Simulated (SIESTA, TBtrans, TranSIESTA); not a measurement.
# Green-function transport: 3 layers of Al in Ag(111), on the host's in-plane sites

Aim: how much does the transmission of 3 layers of Al in Ag(111), on the host's in-plane sites hang on the level of theory, and what does each level cost? The current runs along the third cell vector; the first and last atoms are layers of the leads.

Program: SIESTA 5.4.2, TranSIESTA 5.4.2 and TBtrans 5.4.2. Level of theory: PBE, numerical atomic orbitals (DZP), PseudoDojo norm-conserving files converted to PSML; other levels are named step by step, in the first sound run; inputs show where later runs differ. Results are calculated unless marked as measured.

Most raw output is cut from this account.

### Step 1. The structure

The cell holds 15 atoms: 12 Ag and 3 Al. Cell: a = 2.934 Å, b = 2.934 Å, c = 35.383 Å, α = 90.0°, β = 90.0°, γ = 60.0°. Regions: left electrode layer, 3 atoms (3 Ag); scattering region, 9 atoms (6 Ag and 3 Al); right electrode layer, 3 atoms (3 Ag). The structure's axis is c.

Coordinates:

```cif
data_structure
_symmetry_space_group_name_H-M 'P 1'
_symmetry_Int_Tables_number 1
_cell_length_a 2.9345
_cell_length_b 2.9345
_cell_length_c 35.3835
_cell_angle_alpha 90.000
_cell_angle_beta 90.000
_cell_angle_gamma 60.000
_cell_volume 263.87
loop_
_atom_site_label
_atom_site_type_symbol
_atom_site_fract_x
_atom_site_fract_y
_atom_site_fract_z
_atom_site_occupancy
Ag1 Ag 0.00000 0.00000 0.03386 1
Ag2 Ag 0.33333 0.33333 0.10157 1
Ag3 Ag 0.66667 0.66667 0.16929 1
Ag4 Ag 0.00000 0.00000 0.23700 1
Ag5 Ag 0.33333 0.33333 0.30472 1
Ag6 Ag 0.66667 0.66667 0.37243 1
Al7 Al 0.00000 0.00000 0.43753 1
Al8 Al 0.33333 0.33333 0.50000 1
Al9 Al 0.66667 0.66667 0.56247 1
Ag10 Ag 0.00000 0.00000 0.62757 1
Ag11 Ag 0.33333 0.33333 0.69528 1
Ag12 Ag 0.66667 0.66667 0.76300 1
Ag13 Ag 0.00000 0.00000 0.83071 1
Ag14 Ag 0.33333 0.33333 0.89843 1
Ag15 Ag 0.66667 0.66667 0.96614 1
```

### Step 2. Bulk run of the lead

The half-infinite leads enter through self-energies, which come from the Hamiltonian of one bulk principal layer. This run also gives the lead's Fermi level, to which the junction is matched.

Input file ELEC.fdf:

```
SystemLabel ELEC
NumberOfAtoms 3
NumberOfSpecies 2
%block ChemicalSpeciesLabel
  1 47 Ag
  2 13 Al
%endblock ChemicalSpeciesLabel
LatticeConstant 1.0 Ang
%block LatticeVectors
  2.934493 0.000000 0.000000
  1.467247 2.541346 0.000000
  0.000000 0.000000 7.188011
%endblock LatticeVectors
AtomicCoordinatesFormat Ang
%block AtomicCoordinatesAndAtomicSpecies
  0.000000 0.000000 1.198002 1
  1.467247 0.847115 3.594005 1
  2.934493 1.694230 5.990009 1
%endblock AtomicCoordinatesAndAtomicSpecies
XC.Functional GGA
XC.Authors PBE
PAO.BasisSize DZP
PAO.EnergyShift 0.01 Ry
PAO.SplitNorm 0.15
Mesh.Cutoff 300 Ry
ElectronicTemperature 300 K
Spin non-polarized
MaxSCFIterations 200
SCF.MustConverge true
SCF.DM.Tolerance 0.0001
SCF.H.Tolerance 0.001 eV
SCF.Mixer.Method Pulay
SCF.Mixer.Weight 0.05
SCF.Mixer.History 10
WriteMullikenPop 1
%block kgrid.MonkhorstPack
  10 0 0 0.0
  0 10 0 0.0
  0 0 14 0.0
%endblock kgrid.MonkhorstPack
Diag.ParallelOverK true
TS.HS.Save true
TS.DE.Save true
```

The run is started by

```console
OMP_NUM_THREADS=1 mpirun -n 4 siesta ELEC.fdf > dzp.lead.out
```

The job ended after 13 s (4 MPI ranks of Arm Neoverse V1, shared host; peak memory 0.68 GiB).

Numbers from this step:

```
free energy                                    : -12651.3968 eV
Fermi energy                                   : -2.131 eV
orbitals                                       : 57
largest coupling past the next principal layer : 0 eV
```

SIESTA lists orbital radii in bohr. The longest on the lead's atoms, 6.90 bohr, is 3.65 Å, so two such orbitals overlap up to 7.30 Å; the nearest atoms of layers two apart are 9.73 Å apart. The projectors of the pseudopotentials let the Hamiltonian reach a little farther than the overlap.

A principal layer may touch only the next one. The stored Hamiltonian has no element past the next layer.

### Step 3. The junction at zero bias, case PBE, DZP

This step: PBE, numerical atomic orbitals (DZP), PseudoDojo norm-conserving files converted to PSML; open system by non-equilibrium Green functions (TranSIESTA 5.4.2).

The scattering region is made self-consistent with the leads attached; the density comes from a contour in the complex plane, and the charge is free to flow in or out.

Input file DEV.fdf:

```
SystemLabel DEV
NumberOfAtoms 15
NumberOfSpecies 2
%block ChemicalSpeciesLabel
  1 47 Ag
  2 13 Al
%endblock ChemicalSpeciesLabel
LatticeConstant 1.0 Ang
%block LatticeVectors
  2.934493 0.000000 0.000000
  1.467247 2.541346 0.000000
  0.000000 0.000000 35.383494
%endblock LatticeVectors
AtomicCoordinatesFormat Ang
%block AtomicCoordinatesAndAtomicSpecies
  0.000000 0.000000 1.198002 1
  1.467247 0.847115 3.594005 1
  2.934493 1.694230 5.990009 1
  0.000000 0.000000 8.386013 1
  1.467247 0.847115 10.782016 1
  2.934493 1.694230 13.178020 1
  0.000000 0.000000 15.481263 2
  1.467247 0.847115 17.691747 2
  2.934493 1.694230 19.902230 2
  0.000000 0.000000 22.205474 1
  1.467247 0.847115 24.601478 1
  2.934493 1.694230 26.997481 1
  0.000000 0.000000 29.393485 1
  1.467247 0.847115 31.789488 1
  2.934493 1.694230 34.185492 1
%endblock AtomicCoordinatesAndAtomicSpecies
XC.Functional GGA
XC.Authors PBE
PAO.BasisSize DZP
PAO.EnergyShift 0.01 Ry
PAO.SplitNorm 0.15
Mesh.Cutoff 300 Ry
ElectronicTemperature 300 K
Spin non-polarized
MaxSCFIterations 200
SCF.MustConverge true
SCF.DM.Tolerance 0.002
SCF.H.Tolerance 0.03 eV
TS.SCF.DM.Tolerance 0.0001
TS.SCF.H.Tolerance 2.205e-04 Ry
SCF.Mixer.Method Pulay
SCF.Mixer.Weight 0.05
SCF.Mixer.History 10
WriteMullikenPop 1
%block kgrid.MonkhorstPack
  10 0 0 0.0
  0 10 0 0.0
  0 0 2 0.0
%endblock kgrid.MonkhorstPack
%block TS.Elecs
  Left
  Right
%endblock TS.Elecs
%block TS.Elec.Left
  HS ELEC.TSHS
  DM-init bulk
  chemical-potential Left
  semi-inf-direction -A3
  electrode-position 1
  bulk true
  Eta 0.0001 eV
  Out-of-core true
  tbt.Out-of-core false
%endblock TS.Elec.Left
%block TS.Elec.Right
  HS ELEC.TSHS
  DM-init bulk
  chemical-potential Right
  semi-inf-direction +A3
  electrode-position end -1
  bulk true
  Eta 0.0001 eV
  Out-of-core true
  tbt.Out-of-core false
%endblock TS.Elec.Right
%block TS.ChemPots
  Left
  Right
%endblock TS.ChemPots
%block TS.ChemPot.Left
  mu V/2
  contour.eq
    begin
      C-Left
      T-Left
    end
%endblock TS.ChemPot.Left
%block TS.Contour.C-Left
  part circle
  from -110.0 eV + V/2 to -10 kT + V/2
  points 40
  method g-legendre
%endblock TS.Contour.C-Left
%block TS.Contour.T-Left
  part tail
  from prev to inf
  points 10
  method g-fermi
%endblock TS.Contour.T-Left
%block TS.ChemPot.Right
  mu -V/2
  contour.eq
    begin
      C-Right
      T-Right
    end
%endblock TS.ChemPot.Right
%block TS.Contour.C-Right
  part circle
  from -110.0 eV - V/2 to -10 kT - V/2
  points 40
  method g-legendre
%endblock TS.Contour.C-Right
%block TS.Contour.T-Right
  part tail
  from prev to inf
  points 10
  method g-fermi
%endblock TS.Contour.T-Right
TS.Elecs.Neglect.Principal true
TS.Contours.Eq.Pole 2.5 eV
%block TS.Contours.nEq
  neq
%endblock TS.Contours.nEq
%block TS.Contour.nEq.neq
  part line
  from -|V|/2 - 5 kT to |V|/2 + 5 kT
  delta 0.02 eV
  method mid-rule
%endblock TS.Contour.nEq.neq
Diag.ParallelOverK true
SaveElectrostaticPotential true
DM.UseSaveDM true
SolutionMethod transiesta
TS.Voltage 0 eV
TS.SCF.dQ.Converge false
TS.Contours.nEq.Eta 0.005 eV
```

The run is started by

```console
OMP_NUM_THREADS=1 mpirun -n 4 siesta DEV.fdf > dzp.scf0.out
```

The job ended after 2.9 min (4 MPI ranks; peak memory 1 GiB).

Numbers from this step:

```
orbitals                         : 267
excess charge of the open region : -0.00231 e
```

The open region is not held to a fixed charge; it ends 0.0023 electron under neutrality, which is small.

### Step 4. T(E) at 0 V, case PBE, DZP

This step: PBE, numerical atomic orbitals (DZP), PseudoDojo norm-conserving files converted to PSML; open system by non-equilibrium Green functions (TBtrans 5.4.2).

With the Hamiltonian fixed, the transmission follows on an energy grid along the real axis; no further self-consistency is needed.

Input file TBT.fdf:

```
TS.Voltage 0 eV
%block TBT.k
  18 0 0 0.0
  0 18 0 0.0
  0 0 1 0.0
%endblock TBT.k
%block TBT.Contour.line
  from -1.02 eV to 1.02 eV
  delta 0.04 eV
  method mid-rule
%endblock TBT.Contour.line
TBT.T.Bulk true
TBT.DOS.Gf true
TBT.T.Eig 0
TBT.Elecs.Eta 0.0001 eV
%include DEV.fdf
```

The run is started by

```console
OMP_NUM_THREADS=1 mpirun -n 4 tbtrans TBT.fdf > dzp.tbt0.out
```

Elapsed: 56 s, on 4 MPI ranks; peak memory 0.18 GiB.

Numbers from this step:

* transmission at the Fermi level: 0.6479
* open channels of the lead: 0.8053
* conductance: 0.6468 G₀
* conductance per area: 6.72e14 S/m²
* thermopower: -1.634 μV/K

One spin. Table of transmission by energy, zero at the Fermi level:

energy (eV), transmission and a bar from the least value:
```
   -1.000      0.521 
   -0.920      0.528 #
   -0.800      0.534 ##
   -0.720      0.536 ##
   -0.600      0.542 ###
   -0.520      0.561 #####
   -0.440      0.582 ########
   -0.320      0.605 ###########
   -0.240      0.614 #############
   -0.160      0.623 ##############
   -0.040      0.641 ################
    0.000      0.648 #################
    0.040      0.653 ##################
    0.160      0.662 ###################
    0.240      0.666 ####################
    0.320      0.673 #####################
    0.440      0.684 ######################
    0.520      0.691 #######################
    0.600      0.693 #######################
    0.720      0.735 #############################
    0.760      0.741 ##############################
    0.800      0.739 ##############################
    0.920      0.696 ########################
    1.000      0.673 #####################
```

At the mean Fermi level; k in fractions of b1, b2. Transmission by k, the first 40 of 164 rows:

```
      k1         k2    weight         t
 -0.4444  -2.09e-17  0.006173    0.8073
 -0.3889   2.33e-17  0.006173    0.6899
 -0.3333  -3.27e-18  0.006173    0.9072
 -0.2778   1.98e-18  0.006173    0.9028
 -0.2222  -1.04e-17  0.006173    0.8629
 -0.1667  -1.64e-18  0.006173    0.7575
 -0.1111  -5.22e-18  0.006173    0.5195
-0.05556  -2.61e-18  0.006173   1.15e-7
       0          0  0.003086   8.05e-9
     0.5   2.97e-17  0.003086    0.2803
 -0.4444    0.05556  0.006173    0.4575
 -0.3889    0.05556  0.006173    0.7649
 -0.3333    0.05556  0.006173    0.9724
 -0.2778    0.05556  0.006173    0.9841
 -0.2222    0.05556  0.006173    0.8906
 -0.1667    0.05556  0.006173    0.8312
 -0.1111    0.05556  0.006173    0.6942
-0.05556    0.05556  0.006173    0.4128
       0    0.05556  0.006173   1.15e-7
 0.05556    0.05556  0.006173   1.15e-7
  0.1111    0.05556  0.006173    0.4128
  0.1667    0.05556  0.006173    0.6942
  0.2222    0.05556  0.006173    0.8312
  0.2778    0.05556  0.006173    0.8906
  0.3333    0.05556  0.006173    0.9839
  0.3889    0.05556  0.006173    0.9723
  0.4444    0.05556  0.006173    0.7649
     0.5    0.05556  0.006173    0.4573
 -0.4444     0.1111  0.006173  7.83e-12
 -0.3889     0.1111  0.006173    0.7258
 -0.3333     0.1111  0.006173     0.641
 -0.2778     0.1111  0.006173    0.9067
 -0.2222     0.1111  0.006173    0.8989
 -0.1667     0.1111  0.006173    0.8815
 -0.1111     0.1111  0.006173    0.8167
-0.05556     0.1111  0.006173    0.6942
       0     0.1111  0.006173    0.5195
 0.05556     0.1111  0.006173    0.4128
  0.1111     0.1111  0.006173    0.5196
  0.1667     0.1111  0.006173    0.6942
```

Mulliken DOS an atom, one spin over height of the atomic layer and energy from the Fermi level.

Values in states/eV, 22 rows by 9 columns, each cell a mean:
```
0.125 0.116 0.109 0.236 0.269 0.236 0.109 0.116 0.125
0.118 0.123 0.122 0.271 0.319 0.271 0.122 0.123 0.118
0.142 0.156 0.126 0.247 0.271 0.247 0.126 0.156 0.142
0.171 0.160 0.110 0.193 0.190 0.193 0.110 0.160 0.171
0.114 0.113 0.088 0.151 0.143 0.151 0.088 0.113 0.114
0.104 0.110 0.082 0.150 0.150 0.150 0.082 0.110 0.104
0.098 0.108 0.076 0.148 0.149 0.148 0.076 0.108 0.098
0.099 0.109 0.073 0.139 0.135 0.139 0.073 0.109 0.099
0.106 0.112 0.072 0.136 0.131 0.136 0.072 0.112 0.106
0.113 0.115 0.071 0.133 0.140 0.133 0.071 0.115 0.113
0.119 0.118 0.071 0.136 0.160 0.136 0.071 0.118 0.119
0.127 0.119 0.072 0.138 0.168 0.138 0.072 0.119 0.127
0.134 0.120 0.072 0.119 0.128 0.119 0.072 0.120 0.134
0.137 0.118 0.072 0.113 0.113 0.113 0.072 0.118 0.137
0.133 0.114 0.073 0.138 0.162 0.138 0.073 0.114 0.133
0.129 0.111 0.071 0.132 0.160 0.132 0.071 0.111 0.129
0.116 0.101 0.064 0.098 0.107 0.098 0.064 0.101 0.116
0.092 0.098 0.078 0.104 0.122 0.104 0.078 0.098 0.092
0.090 0.085 0.060 0.091 0.108 0.091 0.060 0.085 0.090
0.093 0.087 0.061 0.085 0.096 0.085 0.061 0.087 0.093
0.095 0.089 0.063 0.081 0.085 0.081 0.063 0.089 0.095
0.097 0.091 0.066 0.079 0.077 0.079 0.066 0.091 0.097
```
Columns: height of the atomic layer (Å) from 8.39 to 27.0; rows upwards: energy from the Fermi level (eV) from -1 to 1.

One spin. Table of open channels of the lead by energy, zero at the Fermi level:

```
energy (eV)  open channels of the lead
     -1.000                      0.670
     -0.920                      0.670
     -0.800                      0.670
     -0.720                      0.670
     -0.600                      0.670
     -0.520                      0.707
     -0.440                      0.744
     -0.320                      0.818
     -0.240                      0.824
     -0.160                      0.824
     -0.040                      0.824
      0.000                      0.805
      0.040                      0.805
      0.160                      0.805
      0.240                      0.805
      0.320                      0.805
      0.440                      0.805
      0.520                      0.805
      0.600                      0.805
      0.720                      0.879
      0.800                      0.879
      0.920                      0.879
      1.000                      0.879
```

One spin; device region. Table of density of states, device by energy, zero at the Fermi level; read off at these points:

```
energy (eV)  density of states, device (states/eV)
     -1.000                                  0.720
     -0.960                                  0.769
     -0.880                                  0.744
     -0.840                                  0.764
     -0.800                                  0.744
     -0.720                                  0.748
     -0.680                                  0.766
     -0.640                                  0.789
     -0.600                                  0.994
     -0.560                                  0.741
     -0.520                                  0.866
     -0.440                                  0.960
     -0.400                                   1.11
     -0.360                                   1.18
     -0.280                                  0.998
     -0.240                                  0.991
     -0.200                                  0.994
     -0.120                                   1.03
     -0.080                                   1.06
     -0.040                                   1.09
      0.000                                   1.08
      0.040                                   1.05
      0.080                                   1.03
      0.120                                   1.01
      0.200                                  0.987
      0.240                                  0.980
      0.280                                  0.973
      0.360                                  0.982
      0.400                                  0.991
      0.440                                   1.03
      0.520                                   1.04
      0.560                                   1.03
      0.640                                   1.17
      0.680                                   1.41
      0.720                                   1.57
      0.760                                   1.70
      0.800                                   1.56
      0.840                                   1.55
      0.880                                   1.60
      0.960                                   1.47
      1.000                                   1.36
```

The conductance is 0.647 G0. By hand: With G0 = 2e²/h = 77.48 µS, G = 0.647 × 77.48 µS = 50.1 µS, a resistance of 20.0 kΩ a cell. Mott's formula S = −(π²k²T/3e) d ln T/dE has the factor 7.33 µV/K × eV at 300 K; T(−0.05 eV) = 0.6387 and T(+0.05 eV) = 0.6541 give a slope of 0.237 per eV and S ≈ -1.74 µV/K, against -1.63 from the full integral. Per area that is a resistance of 0.00149 Ω µm², or 0.302 fΩ m² once the contact resistance of the lead's 0.8113 channels (thermal mean) is taken off.

### Step 5. The junction at zero bias, case basis SZ

This step: PBE, numerical atomic orbitals (SZ), PseudoDojo norm-conserving files converted to PSML; open system by non-equilibrium Green functions (TranSIESTA 5.4.2).

Changed here: basis SZ. A smaller basis is cheaper as a rule and a larger one more complete; the conductance shows what that is worth. The electrode was run again at this level first.

Changes to DEV.fdf since step 3:

```diff
@@ -33,3 +33,3 @@
 XC.Authors PBE
-PAO.BasisSize DZP
+PAO.BasisSize SZ
 PAO.EnergyShift 0.01 Ry
```

The run is started by

```console
OMP_NUM_THREADS=1 mpirun -n 4 siesta DEV.fdf > sz.scf0.out
```

Elapsed: 33 s, on 4 MPI ranks; peak memory 0.76 GiB.

The open region is not held to a fixed charge; it ends 0.0021 electron under neutrality, which is small. The largest force on an atom between the electrode layers and over 3 Å from them is 1.2 eV/Å, so this geometry lies well off its minimum at this level.

### Step 6. Transmission at zero bias, case basis SZ

This step: PBE, numerical atomic orbitals (SZ), PseudoDojo norm-conserving files converted to PSML; open system by non-equilibrium Green functions (TBtrans 5.4.2).

TBT.fdf is that of step 4.

The run is started by

```console
OMP_NUM_THREADS=1 mpirun -n 4 tbtrans TBT.fdf > sz.tbt0.out
```

Wall time 12 s (4 MPI ranks); peak memory 0.17 GiB.

One spin. Transmission against energy, zero at the Fermi level:

```
energy (eV)  transmission
     -1.000         0.568
     -0.920         0.582
     -0.880         0.589
     -0.800         0.610
     -0.720         0.647
     -0.640         0.656
     -0.600         0.658
     -0.520         0.655
     -0.440         0.656
     -0.360         0.667
     -0.320         0.673
     -0.240         0.682
     -0.160         0.692
     -0.120         0.698
     -0.040         0.689
      0.000         0.691
      0.040         0.691
      0.120         0.693
      0.160         0.721
      0.240         0.735
      0.320         0.750
      0.360         0.755
      0.440         0.763
      0.520         0.770
      0.600         0.775
      0.640         0.777
      0.720         0.783
      0.800         0.784
      0.880         0.784
      0.920         0.791
      0.960         0.802
      1.000         0.786
```

The conductance is 0.692 G0, 6.9 % over that of the case PBE, DZP. Per area that is a resistance of 0.00139 Ω µm², or 0.184 fΩ m² once the contact resistance of the lead's 0.7970 channels (thermal mean) is taken off.

### Step 7. Self-consistent junction, 0 V, case periodic cell

This step: PBE, numerical atomic orbitals (DZP), PseudoDojo norm-conserving files converted to PSML; periodic run of the junction (SIESTA 5.4.2).

Changed here: periodic cell. A periodic run needs no contour and no self-energies in its cycle; at zero bias it agrees with the open one where the leads screen well.

Changes to DEV.fdf since step 5:

```diff
@@ -33,3 +33,3 @@
 XC.Authors PBE
-PAO.BasisSize SZ
+PAO.BasisSize DZP
 PAO.EnergyShift 0.01 Ry
@@ -41,6 +41,4 @@
 SCF.MustConverge true
-SCF.DM.Tolerance 0.002
-SCF.H.Tolerance 0.03 eV
-TS.SCF.DM.Tolerance 0.0001
-TS.SCF.H.Tolerance 2.205e-04 Ry
+SCF.DM.Tolerance 0.0001
+SCF.H.Tolerance 0.001 eV
 SCF.Mixer.Method Pulay
@@ -138,5 +136,3 @@
 DM.UseSaveDM true
-SolutionMethod transiesta
-TS.Voltage 0 eV
-TS.SCF.dQ.Converge false
-TS.Contours.nEq.Eta 0.005 eV
+SolutionMethod diagon
+TS.HS.Save true
```

The run is started by

```console
OMP_NUM_THREADS=1 mpirun -n 4 siesta DEV.fdf > periodic.scf0.out
```

It took 94 s on 4 MPI ranks; peak memory 0.99 GiB.

Counted from each run's Fermi level, the end layer's on-site energies lie 0.036 eV from those of the bulk electrode, a small step on average.

(Continued in part 2 of 2.)

[Logs are printed without paths, hosts, clocks, repeated set-up lines and the standing remarks that a program may print on its own settings, such as how far it seeks lower states.]

[Hosts, paths, dates, database ids (printed as entryN), source tags and the programs' standing remarks are cut or masked in the printed files.]
